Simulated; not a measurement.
# I(V) of W(100) / 1 layer NaF / W(100)

How does W(100) / 1 layer NaF / W(100) conduct as the bias rises, and where does the voltage fall?

Program: an electronic-structure code. Level of theory: plane-wave DFT, PBE+D3(BJ), PAW files; relaxation of a short slab with its lowest layers held; PAW set soft_1, in the first sound run; inputs show where later runs differ. Results are calculated unless marked as measured.

**1. The starting structure**

The cell holds 10 atoms: 8 W, 1 F and 1 Na. Its edges and angles: a = 3.165 Å, b = 3.165 Å, c = 30.294 Å, α = 90.0°, β = 90.0°, γ = 90.0°. It derives from NaF and W. Vacuum lies along c.

**2. Relaxation of a short slab**

The distances at the junction aren't known in advance. A short slab of four layers a side finds them cheaply; its lowest layers are held. D3(BJ) dispersion is added in case the barrier binds weakly; it also acts between the metal's atoms, where it tends to overbind.

The input, input.yaml:

```yaml
crystal:
  lattice:
    - [3.1648, 0.0, 0.0]
    - [0.0, 3.1648, 0.0]
    - [0.0, 0.0, 30.2944]
  atoms:
    - { symbol: W, position: [0.5, 0.5, 0.1980564065] }
    - { symbol: W, position: [0.0, 0.0, 0.2502904827] }
    - { symbol: W, position: [0.5, 0.5, 0.302524559] }
    - { symbol: W, position: [0.0, 0.0, 0.3547586353] }
    - { symbol: F, position: [0.0, 0.0, 0.4504858984] }
    - { symbol: Na, position: [0.5, 0.5, 0.4504858984] }
    - { symbol: W, position: [0.0, 0.0, 0.5462131615] }
    - { symbol: W, position: [0.5, 0.5, 0.5984472378] }
    - { symbol: W, position: [0.0, 0.0, 0.650681314] }
    - { symbol: W, position: [0.5, 0.5, 0.7029153903] }
kpoints:
  mp_grid: { grid: [8, 8, 1] }
hamiltonian:
  xc: pbe
  dispersion: d3bj
  pseudopotentials: { kind: paw, paw: { folder: soft_1 } }
scf:
  occupations: { method: fermi_dirac, width: 0.1 }
relax:
  f_tol: 0.03
  max_steps: 80
  constraints: [{ sites: [0, 1] }]
output:
  write_potential: true
  write_density: true
  volumetric_format: npy
```

Command:

```console
> dft run input.yaml --threads 4 --pin off --max-ram 15360MiB --backend cpu --events-out ev --progress --plain --runs-dir out
```

Numbers of over 12 decimals in the logs are rounded to 6 here.

The program printed:

```text
Warning: crystal.symmetry: narrowed to the stabiliser of the relax constraints — unitary ops 16 → 8; lowered at sites 0, 1, 8, 9 (the operations that carried what is held of a site onto what its image site leaves free; the constrained walk keeps no symmetry that its constraints do not admit)
Engine: dft, aarch64-unknown-linux-gnu
Pseudopotentials: kind: paw
Pseudopotential: W, paw, valence charge 14, recommended cutoff 420 eV (normal), soft_1/W.paw
Pseudopotential: F, paw, valence charge 7, recommended cutoff 420 eV (normal), soft_1/F.paw
Pseudopotential: Na, paw, valence charge 9, recommended cutoff 420 eV (normal), soft_1/Na.paw
Functional definition: PBE
  parameter kappa = 0.804
  parameter beta = 0.066725
  exchange = pbe_x(kappa = kappa, mu = beta*pi^2/3)
  correlation = pbe_c(beta = beta)
Crystal: 10 atoms, lattice volume = 303.427 Å³
Basis set: ecut = 420 eV, 5973 PW (Γ), exchange–correlation on 48×48×432 points (8 copies of the dense FFT grid, shifted against one another)
Bands: 77, of which v1, the nominal top of the filled ones, is band 64 counted from 1 (63 counted from 0)
Symmetry: 8 space group operations
k-points: 15 of 64
Non-local potential: W, projectors of the file, l = 0: 3, l = 1: 2, l = 2: 2, l = 3: 1
Non-local potential: F, projectors of the file, l = 0: 2, l = 1: 2, l = 2: 1
Non-local potential: Na, projectors of the file, l = 0: 3, l = 1: 2, l = 2: 1
PAW form: soft (Blöchl's): semilocal exchange-correlation on the pseudo side does not see the compensation charge
PAW one-centre angular grid: W, 590 points (default); XC on 64 Gauss nodes
PAW one-centre angular grid: F, 110 points (default); XC on 64 Gauss nodes
PAW one-centre angular grid: Na, 110 points (default); XC on 64 Gauss nodes
Initial density: superposition of atomic densities (neutral atoms: chi_scale 0, normalization atom)
Initial wavefunctions: pseudopotential atomic-orbital guess
Functional: x = pbe(κ = 0.804, μ = 0.219515), c = pbe(β = 0.066725)
SCF iter   1: F=—  HF=-85385.236979 eV  |F-HF|=—  |Δ(HF+E_count)|=         —  Δρ=6.15e-2  dr2=5.67e1  ethr=3.10e-3  ⟨swp⟩=8.2  Hψ=4944  notcnv=0
preconditioner: auto → LDOS  [metal: Δε(μ)=0.076 eV  Ē_g=5.246 eV  σ=0.100 eV  W_gap=0.18  n_scr=74 (ndim 8)  ℏωp=15.7 eV  f_vac=0.374  D(μ)=7.16/eV (n_scr^D=38)  β→1.0]
SCF iter   2: F=—  HF=-85383.855821 eV  |F-HF|=—  |Δ(HF+E_count)|=    1.38e0  Δρ=7.38e-2  dr2=1.03e2  ethr=3.10e-3  ⟨swp⟩=6.4  Hψ=3562  notcnv=0  defer=1
SCF iter   3: F=—  HF=-85378.744496 eV  |F-HF|=—  |Δ(HF+E_count)|=    5.11e0  Δρ=1.03e-2  dr2=1.55e0  ethr=3.10e-3  ⟨swp⟩=4.4  Hψ=3132  notcnv=0  defer=3
SCF iter   4: F=—  HF=-85378.648860 eV  |F-HF|=—  |Δ(HF+E_count)|=   9.56e-2  Δρ=2.90e-3  dr2=1.02e-1  ethr=1.21e-3  ⟨swp⟩=2.8  Hψ=1911  notcnv=0  defer=1
SCF iter   5: F=—  HF=-85378.644919 eV  |F-HF|=—  |Δ(HF+E_count)|=   3.94e-3  Δρ=1.76e-3  dr2=4.71e-2  ethr=8.00e-5  ⟨swp⟩=2.0  Hψ=1600  notcnv=0  defer=1
SCF iter   6: F=—  HF=-85378.644487 eV  |F-HF|=—  |Δ(HF+E_count)|=   4.32e-4  Δρ=4.97e-4  dr2=6.69e-3  ethr=3.68e-5  ⟨swp⟩=1.9  Hψ=1213  notcnv=0  defer=1
SCF iter   7: F=—  HF=-85378.644585 eV  |F-HF|=—  |Δ(HF+E_count)|=   9.86e-5  Δρ=1.69e-4  dr2=3.97e-4  ethr=5.22e-6  ⟨swp⟩=2.0  Hψ=1401  notcnv=0  defer=1
SCF iter   8: F=—  HF=-85378.644609 eV  |F-HF|=—  |Δ(HF+E_count)|=   2.38e-5  Δρ=1.64e-4  dr2=1.21e-4  ethr=3.10e-7  ⟨swp⟩=2.9  Hψ=1676  notcnv=0  defer=1
SCF iter   9: F=—  HF=-85378.644599 eV  |F-HF|=—  |Δ(HF+E_count)|=   1.00e-5  Δρ=3.05e-5  dr2=2.72e-5  ethr=9.44e-8  ⟨swp⟩=2.0  Hψ=1387  notcnv=0  defer=1
SCF iter  10: F=-85378.644599 eV  HF=-85378.644600 eV  |F-HF|=7.89e-7  |Δ(HF+E_count)|=   8.32e-7  Δρ=1.13e-5  dr2=1.04e-6  ethr=1.76e-8  ⟨swp⟩=12.7  Hψ=9932  notcnv=0
SCF 1 converged in 10 iterations: F = -85378.644599 eV  dr2 = 1.04e-6
  greatest PAW one-centre occupation: 0.999 electrons in one spin orbital (limit 2), on the W atom at site 8 (counted from 0), in its partial waves of l = 0
relax step   1: F+E_penalty+E_count = -85378.64459924 eV  Δ(F+E_penalty+E_count) = +0.000e0 eV  max|allowed force component| = 1.832e0 eV/Å  Δτ_max = 0.0000 Å  (10 SCF iters, dr2 threshold 2.25e-5 eV, accepted)
Initial density: handed on by an earlier stage of this run
Initial wavefunctions: those handed on with the density
SCF iter   1: F=—  HF=-85379.225969 eV  |F-HF|=—  |Δ(HF+E_count)|=         —  Δρ=1.72e-2  dr2=6.77e0  ethr=3.10e-3  ⟨swp⟩=6.0  Hψ=2953  notcnv=0
preconditioner: auto → LDOS  [metal: Δε(μ)=0.015 eV  Ē_g=4.673 eV  σ=0.100 eV  W_gap=0.04  n_scr=74 (ndim 8)  ℏωp=15.7 eV  f_vac=0.385  D(μ)=9.59/eV (n_scr^D=74)  β→1.0]
SCF iter   2: F=—  HF=-85379.099580 eV  |F-HF|=—  |Δ(HF+E_count)|=   1.26e-1  Δρ=6.78e-3  dr2=4.17e-1  ethr=3.10e-3  ⟨swp⟩=2.0  Hψ=1822  notcnv=0
SCF iter   3: F=—  HF=-85379.056760 eV  |F-HF|=—  |Δ(HF+E_count)|=   4.28e-2  Δρ=3.30e-3  dr2=8.05e-2  ethr=3.26e-4  ⟨swp⟩=2.2  Hψ=2020  notcnv=0
SCF iter   4: F=—  HF=-85379.043681 eV  |F-HF|=—  |Δ(HF+E_count)|=   1.31e-2  Δρ=4.99e-4  dr2=1.33e-3  ethr=6.29e-5  ⟨swp⟩=2.2  Hψ=1836  notcnv=0
SCF iter   5: F=—  HF=-85379.043743 eV  |F-HF|=—  |Δ(HF+E_count)|=   6.25e-5  Δρ=2.29e-4  dr2=2.41e-4  ethr=1.04e-6  ⟨swp⟩=2.9  Hψ=1861  notcnv=0
SCF iter   6: F=-85379.043771 eV  HF=-85379.043790 eV  |F-HF|=1.98e-5  |Δ(HF+E_count)|=   4.71e-5  Δρ=7.91e-5  dr2=3.91e-5  ethr=7.81e-8  ⟨swp⟩=12.0  Hψ=11268  notcnv=0
SCF 2 converged in 6 iterations: F = -85379.043771 eV  dr2 = 3.91e-5
relax step   2: F+E_penalty+E_count = -85379.04377065 eV  Δ(F+E_penalty+E_count) = -3.992e-1 eV  max|allowed force component| = 1.279e0 eV/Å  Δτ_max = 0.1945 Å  (6 SCF iters, dr2 threshold 1.00e-4 eV, accepted)
SCF iter   1: F=—  HF=-85379.453270 eV  |F-HF|=—  |Δ(HF+E_count)|=         —  Δρ=1.85e-2  dr2=1.03e1  ethr=3.10e-3  ⟨swp⟩=5.7  Hψ=3018  notcnv=0
preconditioner: auto → LDOS  [metal: Δε(μ)=0.067 eV  Ē_g=4.628 eV  σ=0.100 eV  W_gap=0.16  n_scr=74 (ndim 8)  ℏωp=15.7 eV  f_vac=0.389  D(μ)=9.45/eV (n_scr^D=74)  β→1.0]
SCF iter   2: F=—  HF=-85379.251207 eV  |F-HF|=—  |Δ(HF+E_count)|=   2.02e-1  Δρ=7.17e-3  dr2=9.22e-1  ethr=3.10e-3  ⟨swp⟩=2.0  Hψ=1482  notcnv=0  defer=1
SCF iter   3: F=—  HF=-85379.216731 eV  |F-HF|=—  |Δ(HF+E_count)|=   3.45e-2  Δρ=2.93e-3  dr2=8.67e-2  ethr=7.20e-4  ⟨swp⟩=2.1  Hψ=1735  notcnv=0  defer=1
SCF iter   4: F=—  HF=-85379.210396 eV  |F-HF|=—  |Δ(HF+E_count)|=   6.33e-3  Δρ=5.75e-4  dr2=1.15e-3  ethr=6.78e-5  ⟨swp⟩=2.0  Hψ=1568  notcnv=0  defer=1
SCF iter   5: F=—  HF=-85379.210226 eV  |F-HF|=—  |Δ(HF+E_count)|=   1.70e-4  Δρ=2.26e-4  dr2=2.63e-4  ethr=8.98e-7  ⟨swp⟩=3.0  Hψ=1990  notcnv=0  defer=1
SCF iter   6: F=-85379.210224 eV  HF=-85379.210238 eV  |F-HF|=1.34e-5  |Δ(HF+E_count)|=   1.15e-5  Δρ=5.63e-5  dr2=2.63e-5  ethr=7.81e-8  ⟨swp⟩=12.1  Hψ=11110  notcnv=0
SCF 3 converged in 6 iterations: F = -85379.210224 eV  dr2 = 2.63e-5
relax step   3: F+E_penalty+E_count = -85379.21022438 eV  Δ(F+E_penalty+E_count) = -1.665e-1 eV  max|allowed force component| = 3.323e-1 eV/Å  Δτ_max = 0.1943 Å  (6 SCF iters, dr2 threshold 1.00e-4 eV, accepted)
[...]
relax step   4: F+E_penalty+E_count = -85379.31250040 eV  Δ(F+E_penalty+E_count) = -1.023e-1 eV  max|allowed force component| = 3.349e-1 eV/Å  Δτ_max = 0.1948 Å  (7 SCF iters, dr2 threshold 7.45e-6 eV, accepted)
[...]
relax step   5: F+E_penalty+E_count = -85379.49029837 eV  Δ(F+E_penalty+E_count) = -1.778e-1 eV  max|allowed force component| = 5.784e-1 eV/Å  Δτ_max = 0.1932 Å  (8 SCF iters, dr2 threshold 7.57e-6 eV, accepted)
[...]
relax step   6: F+E_penalty+E_count = -85379.51571681 eV  Δ(F+E_penalty+E_count) = -2.542e-2 eV  max|allowed force component| = 1.661e0 eV/Å  Δτ_max = 0.1942 Å  (6 SCF iters, dr2 threshold 1.00e-4 eV, accepted)
[...]
relax step   7: F+E_penalty+E_count = -85379.64695844 eV  Δ(F+E_penalty+E_count) = -1.312e-1 eV  max|allowed force component| = 3.151e-1 eV/Å  Δτ_max = 0.1945 Å  (6 SCF iters, dr2 threshold 1.00e-4 eV, accepted)
[...]
relax step   8: F+E_penalty+E_count = -85379.65699521 eV  Δ(F+E_penalty+E_count) = -1.004e-2 eV  max|allowed force component| = 1.663e-1 eV/Å  Δτ_max = 0.1944 Å  (6 SCF iters, dr2 threshold 6.21e-6 eV, accepted)
[...]
relax step   9: F+E_penalty+E_count = -85379.66063044 eV  Δ(F+E_penalty+E_count) = -3.635e-3 eV  max|allowed force component| = 5.274e-2 eV/Å  Δτ_max = 0.0609 Å  (6 SCF iters, dr2 threshold 1.73e-6 eV, accepted)
SCF iter   1: F=—  HF=-85379.660655 eV  |F-HF|=—  |Δ(HF+E_count)|=         —  Δρ=7.13e-4  dr2=1.93e-2  ethr=7.67e-5  ⟨swp⟩=2.0  Hψ=1688  notcnv=0
preconditioner: auto → LDOS  [metal: Δε(μ)=0.020 eV  Ē_g=4.891 eV  σ=0.100 eV  W_gap=0.05  n_scr=74 (ndim 8)  ℏωp=15.7 eV  f_vac=0.406  D(μ)=10.74/eV (n_scr^D=84)  β→1.0]
SCF iter   2: F=—  HF=-85379.660387 eV  |F-HF|=—  |Δ(HF+E_count)|=   2.68e-4  Δρ=1.95e-4  dr2=3.83e-4  ethr=1.51e-5  ⟨swp⟩=1.1  Hψ=1340  notcnv=0
SCF iter   3: F=—  HF=-85379.660381 eV  |F-HF|=—  |Δ(HF+E_count)|=   6.32e-6  Δρ=1.20e-4  dr2=1.96e-4  ethr=2.99e-7  ⟨swp⟩=2.7  Hψ=1872  notcnv=0
SCF iter   4: F=—  HF=-85379.660357 eV  |F-HF|=—  |Δ(HF+E_count)|=   2.34e-5  Δρ=1.79e-5  dr2=3.17e-6  ethr=1.53e-7  ⟨swp⟩=2.0  Hψ=1523  notcnv=0
SCF iter   5: F=—  HF=-85379.660727 eV  |F-HF|=—  |Δ(HF+E_count)|=   3.70e-4  Δρ=1.01e-5  dr2=1.33e-6  ethr=2.47e-9  ⟨swp⟩=3.0  Hψ=2502  notcnv=0
SCF iter   6: F=-85379.660727 eV  HF=-85379.660727 eV  |F-HF|=5.74e-8  |Δ(HF+E_count)|=   1.16e-7  Δρ=2.88e-6  dr2=8.40e-8  ethr=7.81e-11  ⟨swp⟩=10.0  Hψ=9072  notcnv=0
SCF 10 converged in 6 iterations: F = -85379.660727 eV  dr2 = 8.40e-8
relax step  10: F+E_penalty+E_count = -85379.66072727 eV  Δ(F+E_penalty+E_count) = -9.683e-5 eV  max|allowed force component| = 2.615e-2 eV/Å  Δτ_max = 0.0060 Å  (6 SCF iters, accepted)
NSCF: frozen V_eff on 15 k-points
the search or the solves at the SCF's close seem to have found levels that the self-consistency loop had missed (the run counts 1). By its estimate they hold under 1e-12 electrons; where the run keeps them, the occupations were computed again with them
WARN: The output density's exchange-correlation potential varies sharply where the density is thin. Do not read a vacuum level from v_tot or v_xc, or from such a field of the output density. On a cell that repeats whose density bears no net charge and no dipole along the vacuum's axis use v_es (v_loc + v_h of the components); under efield.dipole_correction with no amplitude use v_es + v_field, which holds any externa [...]
SCF converged after 6 iterations
Free energy (F): -85379.660727 eV
Harris-Foulkes:  -85379.660727 eV  (|F-HF|=5.74e-8)
Internal energy: -85379.311548 eV  (E = F + TS)
E sigma→0 (E₀):  -85379.486137 eV
Entropy (-TS):   -0.349180 eV (-34.918 meV/atom)
Fermi energy:    7.815749 eV
--- Per-component energies (eV) ---
  E_band       = -2467.616558
  E_kinetic    = 3680.437741
  E_local      = -154735.650824  (includes V_loc(G=0)·N_el)
  E_nonlocal   = 167.492727
  E_hartree    = 75939.160407
  E_xc         = -2247.539995
  E_vxc        = -1986.211628  (∫ρ·V_xc dr)
  E_paw        = -69121.516155  (= ΣΔE_a)
  E_vpaw       = -1471.967203  (= ΣTr[D̂ρ^β])
  E_aug_tail   = 0.001982  (compensation charges beyond the density's cutoff)
  E_ewald      = 60942.633587
  E_disp       = -4.331016  (pairwise vdW)
  E_smearing   = -0.349180  (= −TS)
  E_closure    = -0.000000  (closes the sum)
  Σ components = -85379.660727   (vs F -85379.660727, Δ=0.00e0)
--- Forces (eV/Å), atoms counted from 1 ---
  atom   1  W      0.00000000     0.00000000     1.90372464
  atom   2  W      0.00000000     0.00000000    -1.90923598
  atom   3  W     -0.00000000     0.00000000     0.02615222
  atom   4  W      0.00000000     0.00000000    -0.01846064
  atom   5  F      0.00000000     0.00000000    -0.00013544
  atom   6  Na     0.00000000     0.00000000     0.00062403
  atom   7  W      0.00000000     0.00000000    -0.00346832
  atom   8  W      0.00000000     0.00000000    -0.00430670
  atom   9  W      0.00000000     0.00000000     0.00672155
  atom  10  W      0.00000000     0.00000000    -0.00177571
  max |Σ_I F_I| component: 1.60e-4 eV/Å
--- Band table (eV; the first three rows and the last of 15) ---
  k-point 0: bands = [... 60 lower, 7.5607, 7.5828, 7.6164, 7.6451, 7.6451, 7.7125, 7.7125, 8.0280, ... 9 higher]
  k-point 1: bands = [... 60 lower, 7.3746, 7.7059, 7.7853, 7.8314, 7.8434, 7.8873, 8.0450, 8.1466, ... 9 higher]
  k-point 2: bands = [... 60 lower, 7.2102, 7.2176, 7.6234, 7.6304, 7.6315, 7.7779, 8.5195, 8.6294, ... 9 higher]
  k-point 14: bands = [... 60 lower, 9.1603, 9.1603, 9.3695, 9.3695, 9.7418, 9.8210, 9.8430, 10.2784, ... 9 higher]
--- Relaxed structure (10 steps of the walk, 10 accepted, 0 SCFs on fresh bases) ---
  F+E_penalty+E_count = -85379.66072727 eV   max|allowed force component| = 2.615e-2 eV/Å
  atoms:
    - { symbol: W, position: [0.5, 0.5, 0.198056] }
    - { symbol: W, position: [0.0, 0.0, 0.25029048274] }
    - { symbol: W, position: [0.5, 0.5, 0.304871] }
    - { symbol: W, position: [0, 0.0, 0.350870] }
    - { symbol: F, position: [0, 0.0, 0.455775] }
    - { symbol: Na, position: [0.5, 0.5, 0.437362] }
    - { symbol: W, position: [0, 0.0, 0.526324] }
    - { symbol: W, position: [0.5, 0.5, 0.571648] }
    - { symbol: W, position: [0, 0.0, 0.628912] }
    - { symbol: W, position: [0.5, 0.5, 0.673862] }
```

Run time: 2.5 min. Hardware: 4 threads of Arm Neoverse N1, shared host; peak memory 0.91 GiB; 9.8 min of CPU time.

Relaxation path:

| step | energy less that of the first step (eV) | largest force component (eV/Å) |
| --- | --- | --- |
| 1 | 0.0000 | 1.8316 |
| 2 | -0.3992 | 1.2788 |
| 3 | -0.5656 | 0.3323 |
| 4 | -0.6679 | 0.3349 |
| 5 | -0.8457 | 0.5784 |
| 6 | -0.8711 | 1.6611 |
| 7 | -1.0024 | 0.3151 |
| 8 | -1.0124 | 0.1663 |
| 9 | -1.0160 | 0.0527 |
| 10 | -1.0161 | 0.0262 |

The atoms that moved most (Å):

| atom | dx | dy | dz | length |
| --- | --- | --- | --- | --- |
| W10 | 0.000 | 0.000 | -0.880 | 0.880 |
| W8 | 0.000 | 0.000 | -0.812 | 0.812 |
| W9 | 0.000 | 0.000 | -0.659 | 0.659 |
| W7 | 0.000 | 0.000 | -0.603 | 0.603 |
| Na6 | 0.000 | 0.000 | -0.398 | 0.398 |
| F5 | 0.000 | 0.000 | 0.160 | 0.160 |
| W4 | 0.000 | 0.000 | -0.118 | 0.118 |
| W3 | 0.000 | 0.000 | 0.071 | 0.071 |

Numbers from this step:

```
free energy             : -85379.6607 eV
energy at zero smearing : -85379.4861 eV
Fermi energy            : 7.816 eV
```

One spacing between layers goes from 2.90 Å at the start to 2.14 Å. The largest force component on a free atom ends at 0.026 eV/Å, under the tolerance of 0.03, after 10 steps.

(Continued in part 2 of 2.)

[Logs are printed without paths, hosts, clocks, repeated set-up lines and the standing remarks that a program may print on its own settings, such as how far it seeks lower states.]

[Hosts, paths, dates, database ids (printed as entryN), source tags and the programs' standing remarks are cut or masked in the printed files.]
